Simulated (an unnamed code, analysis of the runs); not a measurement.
# A homologous series of junctions, from (SiH2)2 chain with amine ends, between Au (111) faces with adatoms, part 2 of 5

Aim: the decay constant of the conductance with molecular length.

unnamed code; DFT PBE, plane waves, PAW; relaxation of a junction, electrodes held but for their tips (the session's first sound run).

So far. Step 2 (Relaxation of the scattering region, 86 atoms, molecule …): The largest force component on a free atom ends at 0.041 eV/Å, under the limit of 0.05. The apex atoms end 8.73 Å apart, and their nearest bridge atoms lie at 2.25 Å (Au–N) and 2.25 Å (Au–N).

**3. Transmission between the leads, 86 atoms, molecule oligosilane 2, amine ends, units 2**

This step: DFT PBE, plane waves, PAW; transmission of a junction between electrodes (unnamed code).

The cell is now read as a scatterer between two semi-infinite leads, named by two sites one period apart. The scattering states in its self-consistent potential are matched to the leads' states at each energy. A mesh across the current samples the surface zone of the faces.

File input.yaml:

```yaml
crystal:
  lattice:
    - [8.8246926292, 0.0, 0.0]
    - [4.4123463146, 7.6424079975, 0.0]
    - [0.0, 0.0, 29.8286089984]
  atoms:
    - { symbol: Au, position: [0.722222222, 0.722222222, -2.8e-09] }
    - { symbol: Au, position: [0.722222222, 0.055555556, -2.8e-09] }
    - { symbol: Au, position: [0.722222222, 0.388888889, -2.8e-09] }
    - { symbol: Au, position: [0.055555556, 0.722222222, -2.8e-09] }
    - { symbol: Au, position: [0.055555556, 0.055555556, -2.8e-09] }
    - { symbol: Au, position: [0.055555556, 0.388888889, -2.8e-09] }
    - { symbol: Au, position: [0.388888889, 0.722222222, -2.8e-09] }
    - { symbol: Au, position: [0.388888889, 0.055555556, -2.8e-09] }
    - { symbol: Au, position: [0.388888889, 0.388888889, -2.8e-09] }
    - { symbol: Au, position: [0.833333333, 0.833333333, 0.0805192437] }
    - { symbol: Au, position: [0.833333333, 0.166666667, 0.0805192437] }
    - { symbol: Au, position: [0.833333333, 0.5, 0.0805192437] }
    - { symbol: Au, position: [0.166666667, 0.833333333, 0.0805192437] }
    - { symbol: Au, position: [0.166666667, 0.166666667, 0.0805192437] }
    - { symbol: Au, position: [0.166666667, 0.5, 0.0805192437] }
    - { symbol: Au, position: [0.5, 0.833333333, 0.0805192437] }
    - { symbol: Au, position: [0.5, 0.166666667, 0.0805192437] }
    - { symbol: Au, position: [0.5, 0.5, 0.0805192437] }
    - { symbol: Au, position: [0.944444444, 0.944444444, 0.1610384902] }
    - { symbol: Au, position: [0.944444444, 0.277777778, 0.1610384902] }
    - { symbol: Au, position: [0.944444444, 0.611111111, 0.1610384902] }
    - { symbol: Au, position: [0.277777778, 0.944444444, 0.1610384902] }
    - { symbol: Au, position: [0.277777778, 0.277777778, 0.1610384902] }
    - { symbol: Au, position: [0.277777778, 0.611111111, 0.1610384902] }
    - { symbol: Au, position: [0.611111111, 0.944444444, 0.1610384902] }
    - { symbol: Au, position: [0.611111111, 0.277777778, 0.1610384902] }
    - { symbol: Au, position: [0.611111111, 0.611111111, 0.1610384902] }
    - { symbol: Au, position: [0.055555556, 0.055555556, 0.2415577367] }
    - { symbol: Au, position: [0.055555556, 0.388888889, 0.2415577367] }
    - { symbol: Au, position: [0.055555556, 0.722222222, 0.2415577367] }
    - { symbol: Au, position: [0.388888889, 0.055555556, 0.2415577367] }
    - { symbol: Au, position: [0.388888889, 0.388888889, 0.2415577367] }
    - { symbol: Au, position: [0.388888889, 0.722222222, 0.2415577367] }
    - { symbol: Au, position: [0.722222222, 0.055555556, 0.2415577367] }
    - { symbol: Au, position: [0.722222222, 0.388888889, 0.2415577367] }
    - { symbol: Au, position: [0.722222222, 0.722222222, 0.2415577367] }
    - { symbol: Au, position: [0.5109269416, 0.493935472, 0.313489475] }
    - { symbol: "N", position: [0.3992719319, 0.5021841333, 0.3818794783] }
    - { symbol: Si, position: [0.5478324568, 0.5002395826, 0.4229725934] }
    - { symbol: Si, position: [0.4521675432, 0.4997604174, 0.496508155] }
    - { symbol: "N", position: [0.6007280681, 0.4978158667, 0.5376012701] }
    - { symbol: H, position: [0.3815843215, 0.3961473047, 0.3822698499] }
    - { symbol: H, position: [0.2780903008, 0.6119888592, 0.3815687659] }
    - { symbol: H, position: [0.7203034012, 0.3397748195, 0.4145868128] }
    - { symbol: H, position: [0.561291052, 0.6599623193, 0.4147232717] }
    - { symbol: H, position: [0.438708948, 0.3400376807, 0.5047574766] }
    - { symbol: H, position: [0.2796965988, 0.6602251805, 0.5048939355] }
    - { symbol: H, position: [0.7219096992, 0.3880111408, 0.5379119825] }
    - { symbol: H, position: [0.6184156785, 0.6038526953, 0.5372108984] }
    - { symbol: Au, position: [0.4890730584, 0.506064528, 0.6059912734] }
    - { symbol: Au, position: [0.277777778, 0.277777778, 0.6779230117] }
    - { symbol: Au, position: [0.277777778, 0.611111111, 0.6779230117] }
    - { symbol: Au, position: [0.277777778, 0.944444444, 0.6779230117] }
    - { symbol: Au, position: [0.611111111, 0.277777778, 0.6779230117] }
    - { symbol: Au, position: [0.611111111, 0.611111111, 0.6779230117] }
    - { symbol: Au, position: [0.611111111, 0.944444444, 0.6779230117] }
    - { symbol: Au, position: [0.944444444, 0.277777778, 0.6779230117] }
    - { symbol: Au, position: [0.944444444, 0.611111111, 0.6779230117] }
    - { symbol: Au, position: [0.944444444, 0.944444444, 0.6779230117] }
    - { symbol: Au, position: [0.388888889, 0.388888889, 0.7584422582] }
    - { symbol: Au, position: [0.388888889, 0.722222222, 0.7584422582] }
    - { symbol: Au, position: [0.388888889, 0.055555556, 0.7584422582] }
    - { symbol: Au, position: [0.722222222, 0.388888889, 0.7584422582] }
    - { symbol: Au, position: [0.722222222, 0.722222222, 0.7584422582] }
    - { symbol: Au, position: [0.722222222, 0.055555556, 0.7584422582] }
    - { symbol: Au, position: [0.055555556, 0.388888889, 0.7584422582] }
    - { symbol: Au, position: [0.055555556, 0.722222222, 0.7584422582] }
    - { symbol: Au, position: [0.055555556, 0.055555556, 0.7584422582] }
    - { symbol: Au, position: [0.5, 0.5, 0.8389615047] }
    - { symbol: Au, position: [0.5, 0.833333333, 0.8389615047] }
    - { symbol: Au, position: [0.5, 0.166666667, 0.8389615047] }
    - { symbol: Au, position: [0.833333333, 0.5, 0.8389615047] }
    - { symbol: Au, position: [0.833333333, 0.833333333, 0.8389615047] }
    - { symbol: Au, position: [0.833333333, 0.166666667, 0.8389615047] }
    - { symbol: Au, position: [0.166666667, 0.5, 0.8389615047] }
    - { symbol: Au, position: [0.166666667, 0.833333333, 0.8389615047] }
    - { symbol: Au, position: [0.166666667, 0.166666667, 0.8389615047] }
    - { symbol: Au, position: [0.611111111, 0.611111111, 0.9194807512] }
    - { symbol: Au, position: [0.611111111, 0.944444444, 0.9194807512] }
    - { symbol: Au, position: [0.611111111, 0.277777778, 0.9194807512] }
    - { symbol: Au, position: [0.944444444, 0.611111111, 0.9194807512] }
    - { symbol: Au, position: [0.944444444, 0.944444444, 0.9194807512] }
    - { symbol: Au, position: [0.944444444, 0.277777778, 0.9194807512] }
    - { symbol: Au, position: [0.277777778, 0.611111111, 0.9194807512] }
    - { symbol: Au, position: [0.277777778, 0.944444444, 0.9194807512] }
    - { symbol: Au, position: [0.277777778, 0.277777778, 0.9194807512] }
kpoints:
  mp_grid: { grid: [4, 4, 1] }
scf:
  occupations: { method: fermi_dirac, width: 0.1 }
hamiltonian:
  xc: pbe
output:
  transmission: { leads: [[77, 0]], e_range: [-0.7, 0.7], de: 0.035, kmesh: [4, 4] }
  dos: { projected: true, e_range: [-5, 4] }
  write_potential: true
  write_density: true
  volumetric_format: npy
```

The run is started by

```bash
dft run input.yaml --threads 16 --pin off --max-ram 61440MiB --backend cuda --events-out ev --progress --plain --runs-dir out
```

Numbers of over 12 decimals in the logs are rounded to 6 here.

The program printed:

```text
[...]
Crystal: 86 atoms, lattice volume = 2011.698 Å³
Basis set: ecut = 420 eV, 39333 PW (Γ)
Bands: 860, of which v1, the nominal top of the filled ones, is band 716 counted from 1 (715 counted from 0)
Symmetry: 2 space group operations
[...]
k-points: 10 of 16
[...]
SCF iter   1: F=—  HF=-975212.979265 eV  |F-HF|=—  |Δ(HF+E_count)|=         —  Δρ=3.84e-3  dr2=9.06e0  ethr=1.77e-3  ⟨swp⟩=6.0  Hψ=33261  notcnv=0  defer=57
[...]
SCF iter   9: F=-975212.529425 eV  HF=-975212.529425 eV  |F-HF|=3.96e-9  |Δ(HF+E_count)|=   9.03e-8  Δρ=1.28e-6  dr2=3.03e-8  ethr=6.98e-12  ⟨swp⟩=12.5  Hψ=38927  notcnv=0
SCF 1 converged in 9 iterations: F = -975212.529425 eV  dr2 = 3.03e-8
[...]
transmission: 46 of 460 steps passed
transmission: 102 of 460 steps passed
[...]
transmission: 460 of 460 steps passed
[...]
SCF converged after 9 iterations
[...]
--- Transmission ---
  basis      : 595 plane waves across, 46 finite elements along
  points     : 10, standing for a mesh of 4 x 4
  on the GPU : 10 of these points
  filling    : by the input's occupations and mesh, since the crystals that have channels conduct as metals do. If one of these is a semiconductor, that mesh has misplaced its level
  energies   : 41 from -0.700000 to 0.700000 eV about the Fermi level, 0.035000 eV apart; the leads are filled to 0.000000 eV, and channels, transmission and decay are at 0.000000 eV
  crystal 0  : Au9, at the sites [77, 0], period 2.4018 Å, over 19.21 Å; its Hamiltonian steps by up to 27.2 meV: too much for a lead, lay more layers or, if its atoms are ordered, name the step of that order
    offset         : up to 0.0000 Å between an atom of the period and one for which it stands
    filled         : 0.3 meV under the level at which it is neutral
    channels       : 7.687500e0 a spin
    conductance    : 8.8232e14 S/m² at 300 K; may be off by some 0.0 % by where its bands' edges are placed, 11.5 % from the k-mesh, 0.0 % from the distance to neutral
  junction   : crystal 0 to crystal 0, -0.50 to 26.92 Å
    transmission   : 3.634055e-2 a spin
    conductance    : 4.2407e12 S/m² at 300 K (2.8573e12 on every other point, 4.2271e12 on every other energy)
    error estimate : 0.3 % from the energy spacing and 6.3 % from band edges of the leads and from resonances (wavevectors taken as independent; lower de), 66.9 % from the k-mesh, 16.3 % from the steps of its leads' Hamiltonians or their offsets (lay more layers), 0.1 % from the distance to neutral
    resistance     : 2.3467e-1 Ω µm² beyond half of each lead's own
```

Run time: 2.9 min. Hardware: 1 × NVIDIA GB200 with 16 threads of Arm Neoverse V2, shared host; peak memory 18 GiB; 21 min of CPU time.

This step gave:

| Property | Result |
| --- | --- |
| energy at zero smearing | -975212.0494 eV |
| transmission at the energy nearest the Fermi level, one spin | 0.03634 |
| step of the lead's Hamiltonian | 27.2 meV |
| conductance of the junction | 0.03691 G₀ |
| conductance of the bulk lead, a 3×3 cell, mean over the mesh | 7.680 G₀ |
| channels of the bulk lead, one spin, mean over the mesh | 7.688 |

Transmission, one spin against energy, zero at the Fermi level:

| energy (eV) | transmission, one spin |
| --- | --- |
| -0.700 | 0.0168 |
| -0.665 | 0.0181 |
| -0.595 | 0.0228 |
| -0.560 | 0.0268 |
| -0.490 | 0.0312 |
| -0.455 | 0.0276 |
| -0.420 | 0.0236 |
| -0.350 | 0.0215 |
| -0.315 | 0.0221 |
| -0.280 | 0.0230 |
| -0.210 | 0.0252 |
| -0.175 | 0.0265 |
| -0.105 | 0.0295 |
| -0.070 | 0.0314 |
| -0.035 | 0.0337 |
| 0.000 | 0.0363 |
| 0.035 | 0.0397 |
| 0.070 | 0.0438 |
| 0.105 | 0.0492 |
| 0.175 | 0.0695 |
| 0.210 | 0.117 |
| 0.280 | 0.0408 |
| 0.315 | 0.0337 |
| 0.350 | 0.0336 |
| 0.420 | 0.0382 |
| 0.455 | 0.0415 |
| 0.490 | 0.0454 |
| 0.560 | 0.0555 |
| 0.595 | 0.0618 |
| 0.665 | 0.0777 |
| 0.700 | 0.0882 |

Table of open channels of the lead, one spin by energy, zero at the Fermi level:

| energy (eV) | open channels of the lead, one spin |
| --- | --- |
| -0.700 | 5.69 |
| -0.665 | 5.81 |
| -0.630 | 5.81 |
| -0.595 | 5.81 |
| -0.560 | 5.81 |
| -0.525 | 5.81 |
| -0.490 | 5.81 |
| -0.420 | 6.56 |
| -0.385 | 6.56 |
| -0.350 | 6.56 |
| -0.315 | 7.31 |
| -0.280 | 7.69 |
| -0.245 | 7.69 |
| -0.210 | 7.69 |
| -0.175 | 7.69 |
| -0.140 | 7.69 |
| -0.105 | 7.69 |
| -0.070 | 7.69 |
| -0.035 | 7.69 |
| 0.000 | 7.69 |
| 0.035 | 7.69 |
| 0.070 | 7.69 |
| 0.105 | 7.69 |
| 0.140 | 7.69 |
| 0.175 | 7.69 |
| 0.210 | 7.69 |
| 0.245 | 7.31 |
| 0.280 | 7.31 |
| 0.315 | 7.31 |
| 0.350 | 7.31 |
| 0.385 | 7.31 |
| 0.420 | 7.31 |
| 0.490 | 7.31 |
| 0.525 | 7.31 |
| 0.560 | 7.31 |
| 0.595 | 7.31 |
| 0.630 | 7.31 |
| 0.665 | 7.31 |
| 0.700 | 7.31 |

The planar mean of the electrostatic potential energy, less the Fermi level oscillates, so the rows of the table below give means over windows of 1 Å about each position, cut where the curve ends. Its maxima inside the range that stand out by 2 % of the span (Å: eV): 1.2: 0.923, 3.7: 0.615, 6.0: 0.931, 8.8: 2.79, 10.3: 3.45, 11.9: 1.54, 13.6: 2.47, 17.0: 3.50, 18.8: 2.90, 21.3: 0.820, 23.9: 0.909, 26.2: 0.914, 28.5: 0.505. Its minima: 2.5: -15.8, 4.8: -16.2, 7.2: -16.0, 9.4: 2.29, 11.5: 1.07, 12.4: 0.413, 14.9: 0.391, 17.9: 2.31, 20.3: -16.0, 22.5: -16.0, 25.1: -16.2, 27.4: -16.2.

Table of planar mean of the electrostatic potential energy, less the Fermi level by z; means over each step:

z (Å), planar mean of the electrostatic potential energy, less the Fermi level (eV) and a bar from the least value:
```
        0      -13.8 
        1       -2.7 ####################
        2      -10.8 ######
        3       -7.9 ###########
        4       -4.9 ################
        5      -13.1 ##
        6       -1.7 ######################
        7      -12.7 ##
        8       -4.2 #################
        9        2.6 #############################
       10        2.9 ##############################
       11        2.3 ############################
       12        1.1 ##########################
       13        1.4 ###########################
       14        2.1 ############################
       15        0.8 ##########################
       16        1.6 ###########################
       17        3.2 ##############################
       18        2.5 #############################
       19        1.1 ##########################
       20      -12.6 ##
       21       -5.1 ################
       22       -7.5 ###########
       23      -11.2 #####
       24       -2.4 ####################
       25      -14.0 
       26       -2.7 ####################
       27      -10.4 ######
       28       -8.3 ##########
       29       -4.5 #################
```

By hand: the program gives 4.2407 × 10^12 S/m² over the cell's cross-section of 67.44 Å² = 6.744 × 10^-19 m², so one cell conducts 2.860 × 10^-6 S. Divided by G0 = 2e²/h = 7.748 × 10^-5 S this is 0.0369 G0, a resistance of 350 kΩ.

The conductance is 0.0369 G₀. The value hangs on where a semilocal functional puts the molecule's levels, which is known only roughly. The lead's Hamiltonian steps by 27.2 meV, which the program calls too much for a lead. The largest term of the program's error estimate is 67 %, from the k-mesh.

**4. Conductance and thermopower from T(E), 86 atoms**

This step: Landauer integrals over the computed T(E), interpolated linearly between its energies (analysis of the runs above).

Conductance and thermopower are moments of T(E) over the thermal window; sliding the window along E stands for a gate that leaves T(E) rigid.

Numbers from this step:

- conductance at 300 K, interpolated from T(E): 0.03702 G₀
- thermopower at 300 K: -18.79 μV/K
- Lorenz number over L0: 1.049

T(E) held rigid; rough near sharp steps of T(E). Table of conductance at 300 K by shift of the leads' level:

| shift of the leads' level (eV) | conductance at 300 K (G₀) |
| --- | --- |
| -0.350 | 0.0223 |
| -0.300 | 0.0228 |
| -0.250 | 0.0240 |
| -0.200 | 0.0257 |
| -0.150 | 0.0277 |
| -0.100 | 0.0301 |
| -0.050 | 0.0331 |
| 0.000 | 0.0370 |
| 0.050 | 0.0425 |
| 0.100 | 0.0509 |
| 0.150 | 0.0650 |
| 0.200 | 0.0795 |
| 0.250 | 0.0678 |
| 0.300 | 0.0456 |
| 0.350 | 0.0371 |

T(E) held rigid; rough near sharp steps of T(E). The thermopower at 300 K by shift of the leads' level:

| shift of the leads' level (eV) | thermopower at 300 K (μV/K) |
| --- | --- |
| -0.350 | 2.40 |
| -0.300 | -5.49 |
| -0.250 | -8.86 |
| -0.200 | -10.3 |
| -0.150 | -11.6 |
| -0.100 | -13.2 |
| -0.050 | -15.5 |
| 0.000 | -18.8 |
| 0.050 | -23.8 |
| 0.100 | -31.1 |
| 0.150 | -33.1 |
| 0.200 | -5.06 |
| 0.250 | 41.2 |
| 0.300 | 47.8 |
| 0.350 | 13.9 |

The two levels move by half the bias each and T(E) is held rigid. The current from the zero-bias T(E) by bias:

| bias (V) | current from the zero-bias T(E) (μA) |
| --- | --- |
| 0.000 | 0 |
| 0.100 | 0.289 |
| 0.200 | 0.591 |
| 0.300 | 0.924 |
| 0.400 | 1.31 |
| 0.500 | 1.70 |
| 0.600 | 2.01 |
| 0.700 | 2.25 |
| 0.800 | 2.48 |

By hand, Mott's formula: S = −(π²k²T/3e) d ln T/dE, and π²k²T/3e = 7.33 μV/K × eV at 300 K. The computed T is 0.0314 at -0.070 eV and 0.0438 at +0.070 eV, so d ln T/dE ≈ 2.38 per eV and S ≈ -17.5 μV/K, against -18.8 from the integrals.

The thermopower is -18.8 μV/K. The Lorenz ratio is 1.05, where the Wiedemann-Franz law gives 1. These values rest on a semilocal level alignment and on the mesh across the current. Moving the level by up to 0.1 eV either way gives -31 to -13 μV/K.

[end of part 2 of 5]

[Logs are printed without paths, hosts, clocks, repeated set-up lines and the standing remarks that a program may print on its own settings, such as how far it seeks lower states.]

[Hosts, paths, dates, database ids (printed as entryN), source tags and the programs' standing remarks are cut or masked in the printed files.]
